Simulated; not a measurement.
# What Rb3Sb (model cell, started as anti-ReO3 type) distorts into

Aim: this structure of Rb3Sb (model cell, started as anti-ReO3 type) is to be tested for unstable modes, and one is followed downhill.

Main program and level: unnamed code; DFT PBEsol, scalar-relativistic, plane waves, PAW; PAW set soft_1.

The structure was built from a prototype and need not be the compound's stable phase.

### 1. The structure

Symmetry: Pm-3m, No. 221, cubic system. Conventional cell: a = 7.110 Å, b = 7.110 Å, c = 7.110 Å, α = 90.00°, β = 90.00°, γ = 90.00°. Nearest to Sb lie 6 Rb at 3.55 Å. Nearest to Rb lie 2 Sb at 3.55 Å. Farther neighbours are not listed.

### 2. The dispersion

The cell comes from relaxations at this level that are not shown. Stability and thermal properties need the whole zone. Linear response on a 2×2×2 q mesh gives force constants as far as a supercell of that size would.

The input, input.yaml:

```yaml
crystal:
  lattice:
    - [7.1098510963, 0.0, 0.0]
    - [0.0, 7.1098510963, 0.0]
    - [0.0, 0.0, 7.1098510963]
  atoms:
    - { symbol: Sb, position: [0.0, 0.0, 0.0] }
    - { symbol: Rb, position: [0.5, 0.0, 0.0] }
    - { symbol: Rb, position: [0.0, 0.5, 0.0] }
    - { symbol: Rb, position: [0.0, 0.0, 0.5] }
kpoints:
  mp_grid: { grid: [6, 6, 6] }
hamiltonian:
  xc: pbesol
  pseudopotentials: { kind: paw, paw: { folder: soft_1 }, xc_functional: pbe }
scf:
  occupations: { method: methfessel_paxton, width: 0.2 }
output:
  eigenvalues: true
phonons:
  method: dfpt
  qmesh: [2, 2, 2]
  temperatures: { t_max: 1000, t_step: 50 }
  qpath:
    path:
      - [[0.0, 0.0, 0.0], [0.0, 0.5, 0.0], [0.5, 0.5, 0.0], [0.0, 0.0, 0.0], [0.5, 0.5, 0.5], [0.0, 0.5, 0.0]]
      - [[0.5, 0.5, 0.5], [0.5, 0.5, 0.0]]
    npoints: 10
```

The run is started by

```console
$ dft run input.yaml --threads 4 --pin off --max-ram 10240MiB --backend cpu --events-out ev --progress --plain --runs-dir out
```

Numbers of over 12 decimals in the logs are rounded to 6 here.

Log:

```text
Engine: dft, aarch64-unknown-linux-gnu
Pseudopotentials: kind: paw
Pseudopotential: Sb, paw, valence charge 15, recommended cutoff 420 eV (normal), soft_1/Sb.paw
Pseudopotential: Rb, paw, valence charge 9, recommended cutoff 420 eV (normal), soft_1/Rb.paw
Functional definition: PBEsol
  exchange = pbesol_x
  correlation = pbesol_c
Crystal: 4 atoms, lattice volume = 359.403 Å³
Basis set: ecut = 420 eV, 7075 PW (Γ), exchange–correlation on 96×96×96 points (8 copies of the dense FFT grid, shifted against one another)
Bands: 26, of which v1, the nominal top of the filled ones, is band 21 counted from 1 (20 counted from 0)
Symmetry: 48 space group operations
k-points: 20 of 216
Non-local potential: Sb, projectors of the file, l = 0: 2, l = 1: 2, l = 2: 2, l = 3: 1
Non-local potential: Rb, projectors of the file, l = 0: 3, l = 1: 2, l = 2: 2
PAW form: soft (Blöchl's): semilocal exchange-correlation on the pseudo side does not see the compensation charge
PAW frozen core: Sb, regenerated for the run's functional, and the local potential with it (the file was generated under x = pbe(κ = 0.804, μ = 0.219515), c = pbe(β = 0.066725))
PAW frozen core: Rb, regenerated for the run's functional, and the local potential with it (the file was generated under x = pbe(κ = 0.804, μ = 0.219515), c = pbe(β = 0.066725))
PAW one-centre angular grid: Sb, 590 points (default); XC on 64 Gauss nodes
PAW one-centre angular grid: Rb, 110 points (default); XC on 64 Gauss nodes
Initial density: superposition of atomic densities (chi_scale 0.1, normalization cell, long waves kept (reshape's long-wave potential 0.02 eV rms))
Initial wavefunctions: pseudopotential atomic-orbital guess
Functional: x = pbesol(κ = 0.804, μ = 0.123457), c = pbesol(β = 0.046)
SCF iter   1: F=—  HF=-16060.954508 eV  |F-HF|=—  |Δ(HF+E_count)|=         —  Δρ=1.90e-2  dr2=2.38e0  ethr=3.10e-3  ⟨swp⟩=7.2  Hψ=2703  notcnv=0
preconditioner: auto → Resta (q_TF=auto, 1.908 Å⁻¹)  ε∞=4.5  [insulator: Δε(μ)=0.224 eV  Ē_g=2.574 eV  σ=0.200 eV  W_gap=0.80  n_scr=32 (ndim 8)  ℏωp=4.8 eV  f_vac=0.192  D(μ)=1.25/eV (n_scr^D=0)  ε∞_Penn≈4.5]
SCF iter   2: F=—  HF=-16060.207413 eV  |F-HF|=—  |Δ(HF+E_count)|=   7.47e-1  S|Δr|=    0.00e0  Δρ=8.30e-3  dr2=8.39e-1  ethr=3.10e-3  ⟨swp⟩=2.8  Hψ=1159  notcnv=0  defer=8
SCF iter   3: F=—  HF=-16059.982300 eV  |F-HF|=—  |Δ(HF+E_count)|=   2.25e-1  S|Δr|=    0.00e0  Δρ=3.10e-3  dr2=1.38e-1  ethr=2.00e-3  ⟨swp⟩=1.6  Hψ=532  notcnv=0  defer=8
SCF iter   4: F=—  HF=-16059.958514 eV  |F-HF|=—  |Δ(HF+E_count)|=   2.38e-2  S|Δr|=    0.00e0  Δρ=9.41e-4  dr2=1.83e-2  ethr=3.29e-4  ⟨swp⟩=2.5  Hψ=739  notcnv=0  defer=8
SCF iter   5: F=—  HF=-16059.964122 eV  |F-HF|=—  |Δ(HF+E_count)|=   5.61e-3  S|Δr|=    0.00e0  Δρ=3.78e-4  dr2=1.83e-3  ethr=4.35e-5  ⟨swp⟩=2.0  Hψ=573  notcnv=0  defer=8
SCF iter   6: F=—  HF=-16059.966698 eV  |F-HF|=—  |Δ(HF+E_count)|=   2.58e-3  S|Δr|=    0.00e0  Δρ=1.30e-4  dr2=2.85e-4  ethr=4.35e-6  ⟨swp⟩=3.0  Hψ=892  notcnv=0  defer=8
SCF iter   7: F=—  HF=-16059.967191 eV  |F-HF|=—  |Δ(HF+E_count)|=   4.93e-4  S|Δr|=    0.00e0  Δρ=5.07e-5  dr2=3.23e-5  ethr=6.79e-7  ⟨swp⟩=3.2  Hψ=912  notcnv=0  defer=8
SCF iter   8: F=—  HF=-16059.967328 eV  |F-HF|=—  |Δ(HF+E_count)|=   1.37e-4  S|Δr|=    0.00e0  Δρ=1.87e-5  dr2=6.20e-6  ethr=7.68e-8  ⟨swp⟩=2.7  Hψ=808  notcnv=0  defer=8
SCF iter   9: F=—  HF=-16059.967344 eV  |F-HF|=—  |Δ(HF+E_count)|=   1.60e-5  S|Δr|=    0.00e0  Δρ=4.20e-6  dr2=1.37e-7  ethr=1.48e-8  ⟨swp⟩=3.2  Hψ=781  notcnv=0  defer=8
SCF iter  10: F=—  HF=-16059.967498 eV  |F-HF|=—  |Δ(HF+E_count)|=   1.54e-4  S|Δr|=    0.00e0  Δρ=1.42e-6  dr2=2.87e-8  ethr=3.26e-10  ⟨swp⟩=3.1  Hψ=892  notcnv=0  defer=9
[...]
SCF 1 converged in 13 iterations: F = -16059.967498 eV  dr2 = 3.75e-12
  greatest PAW one-centre occupation: 0.995 electrons in one spin orbital (limit 2), on the Sb atom at site 0 (counted from 0), in its partial waves of l = 2
Initial density: read from a saved state, or passed on in memory by an earlier SCF of this step, an earlier step, the calling program or the single point that the run made first
[...]
eigensolver tolerance schedule: the retry pair's looser diagonalisation over-reported the residual by 32285.58 of it (diagonalisation noise at an unbounded share of the residual, at the tolerance the schedule requests for it); recorded, not acted on — ethr = c·dr2/N_el stays at c = 1.0e-1
preconditioner: auto → LDOS  [metal: Δε(μ)=0.117 eV  Ē_g=10.927 eV  σ=0.200 eV  W_gap=0.45  n_scr=32 (ndim 8)  ℏωp=10.0 eV  f_vac=0.410  D(μ)=1.63/eV (n_scr^D=6)  β→1.0]
[...]
SCF iter   9: F=—  HF=-16059.967498 eV  |F-HF|=—  |Δ(HF+E_count)|=  1.64e-11  S|Δr|=    0.00e0  Δρ=1.77e-7  dr2=4.75e-11  ethr=1.00e-12  ⟨swp⟩=1.0  Hψ=520  notcnv=0
SCF iter  10: F=-16059.967498 eV  HF=-16059.967498 eV  |F-HF|=7.28e-12  |Δ(HF+E_count)|=  2.91e-11  S|Δr|=    0.00e0  Δρ=2.58e-8  dr2=2.76e-12  ethr=1.00e-12  ⟨swp⟩=2.0  Hψ=1518  notcnv=0
SCF 2 converged in 10 iterations: F = -16059.967498 eV  dr2 = 2.76e-12
k-points: 40 of 216 (irreducible under 8 space group operations, time reversal used)
iter 1 solved again at ethr=3.22e-7 eV; its pass at ethr=3.10e-3 eV (dr2=1.35e-4 eV) is discarded
SCF iter   1: F=—  HF=-16059.971773 eV  |F-HF|=—  |Δ(HF+E_count)|=         —  Δρ=7.56e-5  dr2=1.58e-4  ethr=3.22e-7  ⟨swp⟩=4.3  Hψ=7318  notcnv=0  defer=113
preconditioner: auto → Resta (q_TF=auto, 1.908 Å⁻¹)  ε∞=1.8  [insulator: Δε(μ)=0.000 eV  Ē_g=10.933 eV  n_scr=32 (ndim 8)  ℏωp=10.0 eV  f_vac=0.410  ε∞_Penn≈1.8]
SCF iter   2: F=—  HF=-16059.971751 eV  |F-HF|=—  |Δ(HF+E_count)|=   2.14e-5  Δρ=3.68e-5  dr2=1.47e-5  ethr=3.22e-7  ⟨swp⟩=2.0  Hψ=1161  notcnv=0  defer=97
SCF iter   3: F=—  HF=-16059.971756 eV  |F-HF|=—  |Δ(HF+E_count)|=   4.39e-6  Δρ=1.46e-5  dr2=4.20e-6  ethr=3.50e-8  ⟨swp⟩=2.0  Hψ=1161  notcnv=0  defer=90
SCF iter   4: F=—  HF=-16059.971909 eV  |F-HF|=—  |Δ(HF+E_count)|=   1.53e-4  Δρ=6.86e-6  dr2=6.07e-7  ethr=9.99e-9  ⟨swp⟩=2.0  Hψ=1121  notcnv=0  defer=76
SCF iter   5: F=—  HF=-16059.971910 eV  |F-HF|=—  |Δ(HF+E_count)|=   5.37e-7  Δρ=1.63e-6  dr2=3.75e-8  ethr=1.44e-9  ⟨swp⟩=2.0  Hψ=1721  notcnv=0  defer=76
SCF iter   6: F=—  HF=-16059.971910 eV  |F-HF|=—  |Δ(HF+E_count)|=   1.06e-7  Δρ=2.63e-7  dr2=1.20e-9  ethr=8.93e-11  ⟨swp⟩=3.5  Hψ=1630  notcnv=0  defer=76
SCF iter   7: F=-16059.971910 eV  HF=-16059.971910 eV  |F-HF|=2.87e-10  |Δ(HF+E_count)|=   5.29e-9  Δρ=7.61e-8  dr2=5.70e-11  ethr=1.00e-12  ⟨swp⟩=10.3  Hψ=5892  notcnv=0
WARN: a fill by count may have filled part of one level: at k-index 0 the highest filled band, 1.399775 eV, and the lowest empty band, 1.399775 eV, stand 7.105e-15 eV apart, within the solve's uncertainty, 1.000e-5 eV. If they are one level, whatever splits it, however little, can move the result. A smearing (`scf.occupations.method` with a `width`) well over the split that the run's distortions make, where the deck  [...]
SCF 3 converged in 7 iterations: F = -16059.971910 eV  dr2 = 5.70e-11
NSCF: frozen V_eff on 40 k-points
NSCF: frozen V_eff on 31 k-points
phonons: the run's symmetry doesn't show that the Born effective charges vanish, and it interpolates frequencies without the dipole-dipole term. In a polar insulator or semiconductor they then lack LO-TO splitting, and the branches near Gamma, sound speeds, density of states, thermodynamics and thermal conductivity can be off. Where the input admits it, phonons.dielectric: true or phonons.non_analytic_term supplies t [...]
NSCF: frozen V_eff on 20 k-points
WARN: eigensolver did not converge in 4 slots of this pass, the one above among them; of largest residual over every band (k=6): 1 band(s) unlocked (lowest unlocked band 25, counted from 0; max residual 6.31e-4 eV among the unlocked bands, 6.31e-4 eV over every band); of lowest unlocked band (k=6): band 25
NSCF: frozen V_eff on 64 k-points
DFPT response loops at q = (0, 0, 0) (fractional): preconditioner auto → none (partly filled bands, converged f_vac=0.410); β = 0.50; Broyden in place of MSR1
NSCF: frozen V_eff on 128 k-points
DFPT response loops at q = (0, 0, -0.5) (fractional): mixed as the last ones told, above
NSCF: frozen V_eff on 128 k-points
DFPT response loops at q = (0, -0.5, -0.5) (fractional): mixed as the last ones told, above
NSCF: frozen V_eff on 128 k-points
DFPT response loops at q = (-0.5, -0.5, -0.5) (fractional): mixed as the last ones told, above
SCF converged after 13 iterations
Stability not checked: this state was not tested for a lower state beside it, because cold or Methfessel-Paxton smearing, or corrected tetrahedra, fill the levels in a way that the test cannot read (fill_not_monotonic; see scf.lower_state_search)
Free energy (F): -16059.967498 eV
Harris-Foulkes:  -16059.967498 eV  (|F-HF|=9.09e-12)
Internal energy: -16059.974548 eV  (E = F + TS)
E sigma→0 (E₀):  -16059.969261 eV
Entropy (-TS):   0.007050 eV (1.762 meV/atom)
Fermi energy:    1.483200 eV
Step filling:    the computed levels leave a gap of 0.0000 eV = 0.0 smearing widths at the electron count; against every level under it full and every level over it empty, smearing changes F+E_penalty+E_count by +4.432 meV and its σ→0 estimate by +2.669 meV
--- Per-component energies (eV) ---
  E_band       = -613.453604
  E_kinetic    = 704.458092
  E_local      = -5402.369660  (includes V_loc(G=0)·N_el)
  E_nonlocal   = 960.413117
  E_hartree    = 2041.163695
  E_xc         = -463.883355
  E_vxc        = -473.153433  (∫ρ·V_xc dr)
  E_paw        = -12190.424302  (= ΣΔE_a)
  E_vpaw       = -485.129074  (= ΣTr[D̂ρ^β])
  E_aug_tail   = 0.000078  (compensation charges beyond the density's cutoff)
  E_ewald      = -1710.035081
  E_core_change = 0.702869  (= ΣΔE_core)
  E_smearing   = 0.007050  (= −TS)
  E_closure    = -0.000000  (closes the sum)
  Σ components = -16059.967498   (vs F -16059.967498, Δ=0.00e0)
--- Band table (eV; the first three rows and the last of 20) ---
  k-point 0: bands = [... 17 lower, -6.0619, 1.1775, 1.3916, 1.3916, 1.3916, 3.3530, 3.3530, 4.1972, ... 1 higher]
  k-point 1: bands = [... 17 lower, -6.0305, 0.9612, 1.3777, 1.3777, 1.5084, 3.2831, 3.4639, 4.0905, ... 1 higher]
  k-point 2: bands = [... 17 lower, -5.9663, 0.6210, 1.3506, 1.3506, 1.7873, 2.8637, 3.7766, 3.9588, ... 1 higher]
  k-point 19: bands = [... 17 lower, -5.6829, 0.5072, 0.5072, 0.5072, 2.9394, 3.1918, 3.1918, 3.1918, ... 1 higher]
--- Phonons (Γ-DFPT): 3 representative perturbations + reference (Σ response iterations 10) ---
  ASR residual: 4.597e-5 → 0.000e0 eV/Å²; symmetrization residual: 2.131e-5 eV/Å²
  ASR residual per site (eV/Å²): 4.60e-5 2.79e-5 2.79e-5 2.79e-5
  Γ frequencies (cm⁻¹): 0.00 0.00 0.00 22.35 22.35 22.35 39.39 39.39 39.39 104.11 104.11 104.11
--- Phonons (arbitrary-q DFPT): 4 irreducible q on the 2×2×2 mesh ---
  q = [0.0000, 0.0000, 0.0000] (star 1, of the zone-centre solve; hermiticity 1.91e-5, symmetrization 3.85e-11): 0.00 0.00 0.00 22.35 22.35 22.35 39.39 39.39 39.39 104.11 104.11 104.11
  q = [0.0000, 0.0000, -0.5000] (star 3, 7 solved perturbations in 400 linear systems a pass and spin channel, the states on 64 of 216 k-point pairs; hermiticity 1.15e-5, symmetrization 2.08e-7): 10.96 10.96 26.00 26.49 26.49 29.67 33.84 33.84 75.82 85.52 104.14 104.14
  q = [0.0000, -0.5000, -0.5000] (star 3, 7 solved perturbations in 400 linear systems a pass and spin channel, the states on 64 of 216 k-point pairs; hermiticity 1.54e-5, symmetrization 3.33e-7): -11.61 23.31 26.04 26.04 28.20 28.20 43.35 75.04 75.04 81.51 89.17 104.17
  q = [-0.5000, -0.5000, -0.5000] (star 1, 3 solved perturbations in 144 linear systems a pass and spin channel, the states on 64 of 216 k-point pairs; hermiticity 1.03e-6, symmetrization 4.22e-7): -12.04 -12.04 -12.04 43.75 43.75 43.75 74.37 74.37 74.37 81.43 81.43 93.33
  sum rule: each row above includes the acoustic sum rule's correction from the zone centre's row sums; it moved no ω² by more than (0.32 cm⁻¹)²
  mesh force constants: q→R imaginary residual 1.83e-40; ASR residual 4.597e-5 → 0.000e0 eV/Å²; symmetrization residual 1.332e-15 eV/Å²
  interpolated dispersion: 62 rows × 12 modes
  density of states and harmonic sums: on the 10×10×10 q-mesh, interpolated from the force constants of a 2×2×2 supercell (no non-analytic term)
  largest difference from the sums on the solved wave vectors: F 3.13e-1 eV, S 3.85e-4 and C_V 7.25e-5 eV/K
  zero-point energy: 0.036311 eV/cell   skipped modes (ω ≤ 0): 28, of them read as no rigid motion or as one in doubt: 25 (2.820e-1 modes/cell left out, lowest -12.04 cm⁻¹)   left out of the sums: 2.38e-2 of the cell's modes: C_V's classical limit lies that fraction below 3 k_B per atom; for a crystal, a wire or a layer, F and S can be off by more, and a phonons.interpolated_qmesh denser along its periods is the remedy for the sampling
```

The job ended after 5.2 min (4 threads of Arm Neoverse V1, shared host; peak memory 1.9 GiB; 20 min of CPU time).

Reading the cycles: dr2 is the Hartree energy of the density residual (eV), the measure of convergence; HF is the Harris–Foulkes estimate of the energy, which meets the free energy F at convergence.

Numbers from this step:

- volume per atom: 89.85 Å³
- gap on the k-mesh: 0 eV
- sum-rule residual before enforcement: 4.60e-5 eV/Å²
- lowest frequency on the path: -12.04 cm⁻¹
- point group: m-3m
- highest frequency on the path or at a solved wavevector: 104.2 cm⁻¹
- highest optical mode at the zone centre (no LO-TO term): 104.1 cm⁻¹
- lowest optical zone-centre mode: 22.35 cm⁻¹
- lowest mode on the q mesh (acoustic modes at Γ apart): -12.04 cm⁻¹

Frequencies (cm⁻¹) solved at each irreducible wavevector; negative means imaginary. Frequencies by wavevector, by row:

```
q in reciprocal lattice units  star  mode 1  mode 2  mode 3  mode 4  mode 10  mode 11  mode 12
                        0 0 0     1       0       0       0    22.4    104.1    104.1    104.1
                     0 0 -0.5     3      11      11      26    26.5     85.5    104.1    104.1
                  0 -0.5 -0.5     3   -11.6    23.3      26      26     81.5     89.2    104.2
               -0.5 -0.5 -0.5     1     -12     -12     -12    43.8     81.4     81.4     93.3
```

Interpolated from a 2×2×2 q mesh. Phonon branches along the path, in cm⁻¹:

```
    point  branch 1  branch 2  branch 3  branch 4  branch 9  branch 10  branch 11  branch 12
        Γ         0         0         0        22        39        104        104        104
  halfway         8         8        24        24        53         99        104        104
        X        11        11        26        26        76         86        104        104
  halfway        10        16        25        26        75         85         99        104
        M       -12        23        26        26        75         82         89        104
  halfway        12        14        24        25        53         98        100        104
        Γ         0         0         0        22        39        104        104        104
  halfway        13        15        15        34        53         98         98        101
        R       -12       -12       -12        44        74         81         81         93
  halfway         8        11        14        35        75         85         98        100
        X        11        11        26        26        76         86        104        104
jump to R       -12       -12       -12        44        74         81         81         93
  halfway       -12         9         9        39        75         82         89        100
        M       -12        23        26        26        75         82         89        104
```

Symmetry leaves 4 wavevectors to solve. The lowest mode among them, the acoustic zeros apart, lies at q = (-0.5, -0.5, -0.5) and is imaginary, 12.0i cm⁻¹, so the energy falls along it.

### 3. The mode frozen in, largest atomic shift 0 Å

The mode followed lies at q = (-0.5, -0.5, -0.5) with frequency 12.0i cm⁻¹ and is 3-fold degenerate, the softest among the wavevectors solved. At small amplitude the distorted cell has space group no. 74 by a symmetry search on the positions. The undistorted cell that holds it gives the zero of energy on the same k mesh.

System of this step: Rb3Sb (model cell, started as anti-ReO3 type). Symmetry: Pm-3m, No. 221, cubic system. Conventional cell: a = 7.110 Å, b = 7.110 Å, c = 7.110 Å, α = 90.00°, β = 90.00°, γ = 90.00°. Nearest to Sb lie 6 Rb at 3.55 Å. Nearest to Rb lie 2 Sb at 3.55 Å. Farther neighbours are not listed.

input.yaml, the sections that differ from step 2:

```yaml
crystal:
  lattice:
    - [7.1098510963, 7.1098510963, 0.0]
    - [7.1098510963, 0.0, 7.1098510963]
    - [7.1098510963, 0.0, -7.1098510963]
  atoms:
    - { symbol: Sb, position: [0.0, 0.0, 0.0] }
    - { symbol: Sb, position: [0.0, 0.5, 0.5] }
    - { symbol: Rb, position: [0.0, 0.25, 0.25] }
    - { symbol: Rb, position: [0.0, 0.75, 0.75] }
    - { symbol: Rb, position: [0.5, 0.75, 0.75] }
    - { symbol: Rb, position: [0.5, 0.25, 0.25] }
    - { symbol: Rb, position: [0.0, 0.25, 0.75] }
    - { symbol: Rb, position: [0.0, 0.75, 0.25] }
output:
  forces: true
  stress: true
  eigenvalues: true
# kpoints, hamiltonian, scf: as in step 2
# phonons: removed
```

Log:

```text
[...]
Crystal: 8 atoms, lattice volume = 718.806 Å³
Basis set: ecut = 420 eV, 14163 PW (Γ), exchange–correlation on 144×144×144 points (8 copies of the dense FFT grid, shifted against one another)
Bands: 51, of which v1, the nominal top of the filled ones, is band 42 counted from 1 (41 counted from 0)
Symmetry: 96 space group operations
[...]
k-points: 16 of 216
[...]
k-point 0: bands = [... 38 lower, 0.5060, 1.1779, 1.3902, 1.3902, 1.3902, 2.9409, 3.1920, 3.1920, ... 5 higher]
  k-point 1: bands = [... 38 lower, 0.5521, 1.0562, 1.3083, 1.3083, 1.5637, 2.7543, 3.2071, 3.2071, ... 5 higher]
  k-point 2: bands = [... 38 lower, 0.6841, 0.9000, 1.1108, 1.1108, 1.8628, 2.5009, 3.2549, 3.2549, ... 5 higher]
  k-point 15: bands = [... 38 lower, 0.6690, 1.0589, 1.2907, 1.3207, 2.3134, 2.4647, 2.4806, 2.7366, ... 5 higher]
[key lines of the parts left out:]
SCF converged after 8 iterations
Free energy (F): -32119.935774 eV
Fermi energy:    1.456793 eV
P = ⅓ Tr σ = -0.0075 GPa (-0.075 kbar)
```

Wall time 15 s (4 threads); peak memory 1.4 GiB.

Numbers from this step:

```
pressure                         : -0.007459 GPa
energy from the undistorted cell : 0 meV/atom
```

The run ends at a pressure of -0.01 GPa.

[end of part 1 of 3]

[Logs are printed without paths, hosts, clocks, repeated set-up lines and the standing remarks that a program may print on its own settings, such as how far it seeks lower states.]

[Hosts, paths, dates, database ids (printed as entryN), source tags and the programs' standing remarks are cut or masked in the printed files.]
